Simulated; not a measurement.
# The germanene bilayer (AB) between two gates

Aim: screening and gap of the neutral germanene bilayer (AB) between oppositely charged gates.

Program: an electronic-structure code. Level of theory: plane-wave DFT, PBE-D3(BJ), built-in PAW. Results are calculated unless marked as measured.

## Step 1: Set-up

The cell holds 4 atoms: 4 Ge. Cell: a = 4.060 Å, b = 4.060 Å, c = 39.780 Å, α = 90.0°, β = 90.0°, γ = 120.0°. Regions: layer 1: germanene, 2 atoms (2 Ge); layer 2: germanene, 2 atoms (2 Ge). Vacuum lies along c.

## Step 2: Relaxing the slab

The starting cell is a guess, so the in-plane lattice and the atoms are relaxed first, with the slab cut off from its images along the normal.

File input.yaml:

```yaml
crystal:
  lattice:
    - [4.06, 0.0, 0.0]
    - [-2.03, 3.5160631394, 0.0]
    - [0.0, 0.0, 39.7800000008]
  atoms:
    - { symbol: Ge, position: [0.6666666667, 0.3333333333, 0.4449472096] }
    - { symbol: Ge, position: [0.3333333333, 0.6666666667, 0.4622926093] }
    - { symbol: Ge, position: [0.0, 0.0, 0.5377073907] }
    - { symbol: Ge, position: [0.6666666667, 0.3333333333, 0.5550527904] }
  periodic: [true, true, false]
kpoints:
  mp_grid: { grid: [12, 12, 1] }
hamiltonian:
  xc: pbe
  dispersion: d3bj
scf:
  occupations: { method: fermi_dirac, width: 0.05 }
  convergence: { dr2_threshold: 1.0e-09 }
relax:
  f_tol: 0.004
  max_steps: 90
  cell: {}
output:
  write_potential: true
  write_density: true
  volumetric_format: npy
```

Run with:

```bash
$ dft run input.yaml --threads 4 --pin off --max-ram 16384MiB --backend cpu --events-out ev --progress --plain --runs-dir out
```

Numbers of over 12 decimals in the logs are rounded to 6 here.

The log of the run:

```text
Warning: relax.cell: scf.convergence.dr2_threshold = 1e-9 eV is looser than the 1.93438189612e-10 eV advised for a relaxation that steers and ends on the stress (1e-10 eV for each atom of the cell: 4, times the square of relax.cell.stress_2d_tol = 0.05 N/m over 14.4 Å (the atoms' height at the walk's start and 5 Å past either face), 3.477e-2 GPa, over a crystal's default 0.05). What an SCF threshold leaves in a stress goes as its square root, and in the free energy as the threshold itself, and one threshold admits the most on a small cell: [figures from the program's tests cut] Set scf.convergence.dr2_threshold to 1.93438189612e-10 eV or tighter. [rest of the remark cut]
Engine: dft, aarch64-unknown-linux-gnu
Pseudopotentials: kind: paw
Pseudopotential: Ge, paw, valence charge 14, recommended cutoff 420 eV (normal), Ge.paw
Functional definition: PBE
  parameter kappa = 0.804
  parameter beta = 0.066725
  exchange = pbe_x(kappa = kappa, mu = beta*pi^2/3)
  correlation = pbe_c(beta = beta)
Crystal: 4 atoms, lattice volume = 567.868 Å³
Basis set: ecut = 420 eV, 11089 PW (Γ), exchange–correlation on 60×60×540 points (8 copies of the dense FFT grid, shifted against one another)
Bands: 34, of which v1, the nominal top of the filled ones, is band 28 counted from 1 (27 counted from 0)
Symmetry: 12 space group operations
Space group: P-3m1 (ITA 164), of the structure as read, at distance tolerance 8.3e-5 Å
k-points: 19 of 144
Non-local potential: Ge, projectors of the file, l = 0: 2, l = 1: 2, l = 2: 3, l = 3: 1
PAW form: soft (Blöchl's): semilocal exchange-correlation on the pseudo side does not see the compensation charge
PAW one-centre angular grid: Ge, 590 points (default); XC on 64 Gauss nodes
Initial density: superposition of atomic densities (neutral atoms: chi_scale 0, normalization atom), corrected by the library's trained network
Initial wavefunctions: pseudopotential atomic-orbital guess
Functional: x = pbe(κ = 0.804, μ = 0.219515), c = pbe(β = 0.066725)
SCF iter   1: F=—  HF=-17178.957390 eV  |F-HF|=—  |Δ(HF+E_count)|=         —  Δρ=1.36e-3  dr2=1.64e-2  ethr=1.77e-3  ⟨swp⟩=10.1  Hψ=3200  notcnv=0
preconditioner: auto → LDOS  [insulator: Δε(μ)=0.294 eV  Ē_g=21.815 eV  σ=0.050 eV  W_gap=0.63  n_scr=64 (ndim 8)  ℏωp=11.7 eV  f_vac=0.790  D(μ)=0.41/eV (n_scr^D=4)  ε∞_Penn≈1.3  β→1.0]
SCF iter   2: F=—  HF=-17178.956946 eV  |F-HF|=—  |Δ(HF+E_count)|=   4.44e-4  Δρ=1.05e-3  dr2=2.43e-2  ethr=2.93e-5  ⟨swp⟩=3.1  Hψ=1644  notcnv=0  defer=14
SCF iter   3: F=—  HF=-17178.953585 eV  |F-HF|=—  |Δ(HF+E_count)|=   3.36e-3  Δρ=4.75e-4  dr2=8.51e-3  ethr=2.93e-5  ⟨swp⟩=3.9  Hψ=1456  notcnv=0  defer=14
SCF iter   4: F=—  HF=-17178.952265 eV  |F-HF|=—  |Δ(HF+E_count)|=   1.32e-3  Δρ=1.43e-4  dr2=4.26e-4  ethr=1.52e-5  ⟨swp⟩=2.0  Hψ=735  notcnv=0  defer=14
SCF iter   5: F=—  HF=-17178.952143 eV  |F-HF|=—  |Δ(HF+E_count)|=   1.22e-4  Δρ=3.74e-5  dr2=3.48e-5  ethr=7.61e-7  ⟨swp⟩=3.1  Hψ=1288  notcnv=0  defer=14
SCF iter   6: F=—  HF=-17178.952184 eV  |F-HF|=—  |Δ(HF+E_count)|=   4.11e-5  Δρ=7.58e-6  dr2=7.49e-7  ethr=6.22e-8  ⟨swp⟩=2.8  Hψ=1069  notcnv=0  defer=14
SCF iter   7: F=—  HF=-17178.952194 eV  |F-HF|=—  |Δ(HF+E_count)|=   9.12e-6  Δρ=1.95e-6  dr2=1.31e-8  ethr=1.34e-9  ⟨swp⟩=3.2  Hψ=1347  notcnv=0  defer=14
SCF iter   8: F=—  HF=-17178.952194 eV  |F-HF|=—  |Δ(HF+E_count)|=   5.74e-8  Δρ=6.36e-7  dr2=2.86e-9  ethr=2.34e-11  ⟨swp⟩=3.2  Hψ=1509  notcnv=0  defer=14
SCF iter   9: F=-17178.952194 eV  HF=-17178.952194 eV  |F-HF|=2.70e-9  |Δ(HF+E_count)|=   3.19e-9  Δρ=1.58e-7  dr2=9.58e-11  ethr=1.79e-12  ⟨swp⟩=10.1  Hψ=4224  notcnv=0
SCF 1 converged in 9 iterations: F = -17178.952194 eV  dr2 = 9.58e-11
  greatest PAW one-centre occupation: 0.998 electrons in one spin orbital (limit 2), on the Ge atom at site 3 (counted from 0), in its partial waves of l = 2
relax step   1: F+E_penalty+E_count = -17178.95219368 eV  Δ(F+E_penalty+E_count) = +0.000e0 eV  max|allowed force component| = 9.111e-2 eV/Å  Δτ_max = 0.0000 Å  P = -1.485 N/m  Ω = 567.868 Å³  fix = [c, alpha, beta]  reactions: c -0.000 N/m  (9 SCF iters, accepted)
Crystal: 4 atoms, lattice volume = 556.023 Å³
Basis set: ecut = 420 eV, 10921 PW (Γ), exchange–correlation on 60×60×540 points (8 copies of the dense FFT grid, shifted against one another)
Initial density: handed on by an earlier stage of this run
Initial wavefunctions: those handed on with the density
iter 1 solved again at ethr=3.19e-4 eV; its pass at ethr=3.10e-3 eV (dr2=1.79e-1 eV) is discarded
SCF iter   1: F=—  HF=-17178.984690 eV  |F-HF|=—  |Δ(HF+E_count)|=         —  Δρ=4.52e-3  dr2=1.81e-1  ethr=3.19e-4  ⟨swp⟩=1.9  Hψ=3943  notcnv=0
preconditioner: auto → LDOS  [insulator: Δε(μ)=0.280 eV  Ē_g=21.962 eV  σ=0.050 eV  W_gap=0.71  n_scr=52 (ndim 8)  ℏωp=11.8 eV  f_vac=0.797  D(μ)=0.47/eV (n_scr^D=4)  ε∞_Penn≈1.3  β→1.0]
SCF iter   2: F=—  HF=-17179.056470 eV  |F-HF|=—  |Δ(HF+E_count)|=   7.18e-2  Δρ=3.84e-3  dr2=5.23e-1  ethr=3.19e-4  ⟨swp⟩=4.9  Hψ=1680  notcnv=0  defer=4  recentre
SCF iter   3: F=—  HF=-17178.963589 eV  |F-HF|=—  |Δ(HF+E_count)|=   9.29e-2  Δρ=1.51e-3  dr2=1.65e-2  ethr=3.19e-4  ⟨swp⟩=5.7  Hψ=1673  notcnv=0  defer=10
SCF iter   4: F=—  HF=-17178.962908 eV  |F-HF|=—  |Δ(HF+E_count)|=   6.81e-4  Δρ=8.43e-5  dr2=5.04e-5  ethr=2.95e-5  ⟨swp⟩=3.0  Hψ=1111  notcnv=0  defer=12
SCF iter   5: F=—  HF=-17178.962917 eV  |F-HF|=—  |Δ(HF+E_count)|=   8.87e-6  Δρ=4.24e-5  dr2=1.45e-5  ethr=9.00e-8  ⟨swp⟩=3.4  Hψ=1654  notcnv=0  defer=12
SCF iter   6: F=—  HF=-17178.962914 eV  |F-HF|=—  |Δ(HF+E_count)|=   3.42e-6  Δρ=1.27e-5  dr2=1.95e-6  ethr=2.58e-8  ⟨swp⟩=2.0  Hψ=1185  notcnv=0  defer=12
SCF iter   7: F=—  HF=-17178.962922 eV  |F-HF|=—  |Δ(HF+E_count)|=   8.00e-6  Δρ=3.29e-6  dr2=1.41e-7  ethr=3.49e-9  ⟨swp⟩=3.5  Hψ=1377  notcnv=0  defer=12
SCF iter   8: F=—  HF=-17178.962922 eV  |F-HF|=—  |Δ(HF+E_count)|=   1.23e-7  Δρ=8.59e-7  dr2=2.73e-9  ethr=2.52e-10  ⟨swp⟩=3.3  Hψ=1330  notcnv=0  defer=12
SCF iter   9: F=-17178.962922 eV  HF=-17178.962922 eV  |F-HF|=2.90e-9  |Δ(HF+E_count)|=   9.54e-9  Δρ=1.42e-7  dr2=1.44e-10  ethr=1.79e-12  ⟨swp⟩=10.8  Hψ=4498  notcnv=0
SCF 2 converged in 9 iterations: F = -17178.962922 eV  dr2 = 1.44e-10
relax step   2: F+E_penalty+E_count = -17178.96292173 eV  Δ(F+E_penalty+E_count) = -1.073e-2 eV  max|allowed force component| = 9.548e-2 eV/Å  Δτ_max = 0.1942 Å  P = -0.097 N/m  Ω = 556.023 Å³  energy of the carried Pulay correction = +3.059e-4 eV  fix = [c, alpha, beta]  reactions: c -0.000 N/m  (9 SCF iters, accepted)
Crystal: 4 atoms, lattice volume = 545.811 Å³
[...]
SCF iter   3: F=—  HF=-17178.963661 eV  |F-HF|=—  |Δ(HF+E_count)|=   8.88e-2  Δρ=1.79e-3  dr2=4.04e-2  ethr=3.41e-4  ⟨swp⟩=5.7  Hψ=1689  notcnv=0
SCF iter   4: F=—  HF=-17178.959112 eV  |F-HF|=—  |Δ(HF+E_count)|=   4.55e-3  Δρ=1.86e-4  dr2=1.06e-4  ethr=7.22e-5  ⟨swp⟩=2.7  Hψ=949  notcnv=0  defer=11
SCF iter   5: F=—  HF=-17178.959076 eV  |F-HF|=—  |Δ(HF+E_count)|=   3.52e-5  Δρ=5.26e-5  dr2=3.64e-5  ethr=1.89e-7  ⟨swp⟩=3.3  Hψ=1354  notcnv=0  defer=11
SCF iter   6: F=—  HF=-17178.959110 eV  |F-HF|=—  |Δ(HF+E_count)|=   3.34e-5  Δρ=1.18e-5  dr2=1.08e-6  ethr=6.50e-8  ⟨swp⟩=2.7  Hψ=1192  notcnv=0  defer=11
SCF iter   7: F=—  HF=-17178.959117 eV  |F-HF|=—  |Δ(HF+E_count)|=   6.94e-6  Δρ=4.31e-6  dr2=1.23e-7  ethr=1.92e-9  ⟨swp⟩=3.1  Hψ=1414  notcnv=0  defer=11
SCF iter   8: F=—  HF=-17178.959117 eV  |F-HF|=—  |Δ(HF+E_count)|=   2.35e-7  Δρ=1.02e-6  dr2=5.24e-9  ethr=2.20e-10  ⟨swp⟩=3.9  Hψ=1379  notcnv=0  defer=11
SCF iter   9: F=—  HF=-17178.959117 eV  |F-HF|=—  |Δ(HF+E_count)|=   2.17e-8  Δρ=3.54e-7  dr2=1.06e-9  ethr=1.79e-12  ⟨swp⟩=10.6  Hψ=4461  notcnv=0
SCF iter  10: F=-17178.959117 eV  HF=-17178.959117 eV  |F-HF|=4.44e-10  |Δ(HF+E_count)|=   2.66e-9  Δρ=8.31e-8  dr2=2.41e-11  ethr=1.79e-12  ⟨swp⟩=8.5  Hψ=3699  notcnv=0
SCF 3 converged in 10 iterations: F = -17178.959117 eV  dr2 = 2.41e-11
relax step   3: F+E_penalty+E_count = -17178.95911692 eV  Δ(F+E_penalty+E_count) = +3.805e-3 eV  max|allowed force component| = 2.078e-1 eV/Å  Δτ_max = 0.1944 Å  P = +0.451 N/m  Ω = 545.811 Å³  energy of the carried Pulay correction = +5.749e-4 eV  fix = [c, alpha, beta]  (10 SCF iters, rejected (line search))
[...]
relax step   4: F+E_penalty+E_count = -17178.97699728 eV  Δ(F+E_penalty+E_count) = -1.408e-2 eV  max|allowed force component| = 5.097e-3 eV/Å  Δτ_max = 0.0934 Å  P = -0.145 N/m  Ω = 554.648 Å³  energy of the carried Pulay correction = +3.419e-4 eV  fix = [c, alpha, beta]  reactions: c -0.000 N/m  (8 SCF iters, accepted)
[...]
relax step   5: F+E_penalty+E_count = -17178.97419363 eV  Δ(F+E_penalty+E_count) = +2.804e-3 eV  max|allowed force component| = 6.176e-2 eV/Å  Δτ_max = 0.0088 Å  P = +0.707 N/m  Ω = 548.313 Å³  energy of the carried Pulay correction = +5.086e-4 eV  fix = [c, alpha, beta]  (7 SCF iters, rejected (line search))
[...]
relax step   6: F+E_penalty+E_count = -17178.97725153 eV  Δ(F+E_penalty+E_count) = -2.543e-4 eV  max|allowed force component| = 1.448e-3 eV/Å  Δτ_max = 0.0079 Å  P = +0.006 N/m  Ω = 553.266 Å³  energy of the carried Pulay correction = +3.781e-4 eV  fix = [c, alpha, beta]  reactions: c +0.000 N/m  (7 SCF iters, accepted)
Basis set: ecut = 420 eV, 10897 PW (Γ), exchange–correlation on 54×54×540 points (8 copies of the dense FFT grid, shifted against one another)
Initial wavefunctions: pseudopotential atomic-orbital guess (no wavefunctions were taken with the density)
iter 1 solved again at ethr=1.80e-7 eV; its pass at ethr=3.10e-3 eV (dr2=1.01e-4 eV) is discarded
SCF iter   1: F=—  HF=-17178.977044 eV  |F-HF|=—  |Δ(HF+E_count)|=         —  Δρ=6.24e-6  dr2=4.96e-8  ethr=1.80e-7  ⟨swp⟩=5.5  Hψ=5537  notcnv=0
eigensolver tolerance schedule: the retry pair's looser diagonalisation over-reported the residual by 2034.53 of it (diagonalisation noise at 0.13 of the residual, at the tolerance the schedule requests for it); recorded, not acted on — ethr = c·dr2/N_el stays at c = 1.0e-1
preconditioner: auto → LDOS  [insulator: Δε(μ)=0.268 eV  Ē_g=21.886 eV  σ=0.050 eV  W_gap=0.67  n_scr=52 (ndim 8)  ℏωp=11.8 eV  f_vac=0.790  D(μ)=0.46/eV (n_scr^D=4)  ε∞_Penn≈1.3  β→1.0]
SCF iter   2: F=—  HF=-17178.976886 eV  |F-HF|=—  |Δ(HF+E_count)|=   1.58e-4  Δρ=5.08e-6  dr2=6.30e-8  ethr=8.86e-11  ⟨swp⟩=4.3  Hψ=1853  notcnv=0
SCF iter   3: F=—  HF=-17178.976886 eV  |F-HF|=—  |Δ(HF+E_count)|=   1.05e-7  Δρ=1.36e-6  dr2=8.27e-9  ethr=8.86e-11  ⟨swp⟩=2.0  Hψ=1184  notcnv=0
SCF iter   4: F=-17178.976886 eV  HF=-17178.976886 eV  |F-HF|=1.20e-10  |Δ(HF+E_count)|=   1.09e-8  Δρ=2.27e-7  dr2=2.12e-10  ethr=1.79e-12  ⟨swp⟩=14.3  Hψ=5541  notcnv=0
SCF 7 converged in 4 iterations: F = -17178.976886 eV  dr2 = 2.12e-10
relax step   7: F+E_penalty+E_count = -17178.97688601 eV  Δ(F+E_penalty+E_count) = +3.655e-4 eV  max|allowed force component| = 1.437e-3 eV/Å  Δτ_max = 0.0000 Å  P = +0.006 N/m  Ω = 553.266 Å³  fix = [c, alpha, beta]  reactions: c +0.000 N/m  stress off target by 5.80e-3 N/m on what of the cell is left free  SCF on the basis re-selected at this cell (its energy is not comparable with the rows above)  (4 SCF iters)
basis re-selected at this cell: Δ(F+E_penalty+E_count) = +3.655e-4 eV, ΔP = +0.000 N/m vs the last step (what re-selecting the basis moved, of the pressure what is left beyond the Pulay correction that the steps carried, after the strain that the cell walked since its last selection, with what the two solves' SCF thresholds leave and, on support functions, any second-order correction that the steps lacked; it is no measure of the basis error at this ecutwfc). The dense FFT grid was sized anew with the basis: this SCF ran on 27×27×270 points, the steps before it on 30×30×270, so part of this shift can come from that change (see relax.cell in the input reference). [rest of the remark cut]
SCF converged after 4 iterations
Free energy (F): -17178.976886 eV
Harris-Foulkes:  -17178.976886 eV  (|F-HF|=1.20e-10)
Internal energy: -17178.972599 eV  (E = F + TS)
E sigma→0 (E₀):  -17178.974743 eV
Entropy (-TS):   -0.004287 eV (-1.072 meV/atom)
Fermi energy:    -4.604310 eV
--- Per-component energies (eV) ---
  E_band       = -1303.705216
  E_kinetic    = 441.014343
  E_local      = -169304.651480  (includes V_loc(G=0)·N_el)
  E_nonlocal   = 1668.441374
  E_hartree    = 83693.310291
  E_xc         = -299.716346
  E_vxc        = -254.595669  (∫ρ·V_xc dr)
  E_paw        = -8073.309224  (= ΣΔE_a)
  E_vpaw       = -1240.534924  (= ΣTr[D̂ρ^β])
  E_aug_tail   = 0.001244  (compensation charges beyond the density's cutoff)
  E_ewald      = 74696.887994
  E_disp       = -0.950796  (pairwise vdW)
  E_smearing   = -0.004287  (= −TS)
  E_closure    = 0.000000  (closes the sum)
  Σ components = -17178.976886   (vs F -17178.976886, Δ=0.00e0)
--- Forces (eV/Å), atoms counted from 1 ---
  atom   1  Ge     0.00000000    -0.00000000     0.00070356
  atom   2  Ge     0.00000000     0.00000000    -0.00143663
  atom   3  Ge     0.00000000     0.00000000     0.00143663
  atom   4  Ge     0.00000000     0.00000000    -0.00070356
  max |Σ_I F_I| component: 4.63e-18 eV/Å
--- 2D stress c σ (N/m, compression-positive) ---
        0.005800      -0.000000      -0.000000
        0.000000       0.005800      -0.000000
       -0.000000      -0.000000       0.000000
  P = ½ c Tr σ = 0.0058 N/m
--- Band table (eV; the first three rows and the last of 19) ---
  k-point 0: bands = [... 24 lower, -4.8664, -4.8664, -4.8275, -4.8275, -3.9101, -3.4671, -2.4179, -0.9348, ... 2 higher]
  k-point 1: bands = [... 24 lower, -5.8745, -5.4037, -5.1143, -4.9059, -3.0171, -2.7408, -2.3969, -1.2528, ... 2 higher]
  k-point 2: bands = [... 24 lower, -6.9976, -5.7902, -5.5507, -5.2190, -2.7178, -2.4199, -2.1169, -1.0567, ... 2 higher]
  k-point 18: bands = [... 24 lower, -8.2812, -8.2812, -5.1993, -4.6410, -4.6410, -3.9760, 0.2674, 0.2674, ... 2 higher]
  the weakly bound empty levels are not read free of the cell's end (no_gap_told)
--- Relaxed structure (6 steps of the walk, 4 accepted, 1 SCFs on fresh bases) ---
  F+E_penalty+E_count = -17178.97688601 eV   max|allowed force component| = 1.437e-3 eV/Å   (the final SCF, on the basis selected at the relaxed cell)
  cell:  # Å, volume = 553.2659 Å³
    - [4.007460, 0, 0]
    - [-2.003730, 3.470563, 0]
    - [0, 0, 39.7800000008]
  atoms:
    - { symbol: Ge, position: [0.666667, 0.333333, 0.446147] }
    - { symbol: Ge, position: [0.333333, 0.666667, 0.464657] }
    - { symbol: Ge, position: [3.1701609650535436e-18, 1.387778780943004e-17, 0.535343] }
    - { symbol: Ge, position: [0.666667, 0.333333, 0.553853] }
```

It took 43 s on 4 threads of Arm Neoverse V1, shared host; peak memory 1 GiB.

Relaxation path:

```
step  energy less that of the first step (eV)  largest force component (eV/Å)  volume (Å³)
   1                                   0.0000                          0.0911       567.87
   2                                  -0.0107                          0.0955       556.02
   3                                  -0.0069                          0.2078       545.81
   4                                  -0.0248                          0.0051       554.65
   5                                  -0.0220                          0.0618       548.31
   6                                  -0.0251                          0.0014       553.27
  7*                                  -0.0247                          0.0014       553.27
```

Relaxation steps marked * repeat the geometry before them on a plane-wave basis chosen anew for their cell, so energy and pressure can jump there. Relaxation steps 3, 5 were tried and not accepted.

The run keeps the 12 symmetry operations that it works with, so distortions that break them were not tested.

```
cell as run  before  after  change
      a (Å)   4.060  4.007  -1.3 %
      b (Å)   4.060  4.007  -1.3 %
```

The atoms that moved most (Å, along periodic axes as changes of fractional coordinates times the final cell, across vacuum about the mean position):

```
atom     dx     dy      dz  length
 Ge3  0.000  0.000  -0.094   0.094
 Ge2  0.000  0.000   0.094   0.094
 Ge1  0.000  0.000   0.048   0.048
 Ge4  0.000  0.000  -0.048   0.048
```

The relaxed structure:

```xyz
4
Lattice="4.0075 0.0000 0.0000 -2.0037 3.4706 0.0000 0.0000 0.0000 39.7800" Properties=species:S:1:pos:R:3
Ge    2.0037    1.1569   17.7477
Ge    0.0000    2.3137   18.4840
Ge    0.0000    0.0000   21.2960
Ge    2.0037    1.1569   22.0323
```

Numbers from this step:

| Quantity | Value |
| --- | --- |
| energy at zero smearing | -17178.9747 eV |

The lattice constant a goes from 4.060 to 4.007 Å.

[end of part 1 of 3]

[Logs are printed without paths, hosts, clocks, repeated set-up lines and the standing remarks that a program may print on its own settings, such as how far it seeks lower states.]

[Hosts, paths, dates, database ids (printed as entryN), source tags and the programs' standing remarks are cut or masked in the printed files.]

[Maps of the electrostatic potential energy from the program leave out the sawtooth potential of an applied field or a dipole correction, so their vacuum need not be flat; planar profiles and work functions include it.]
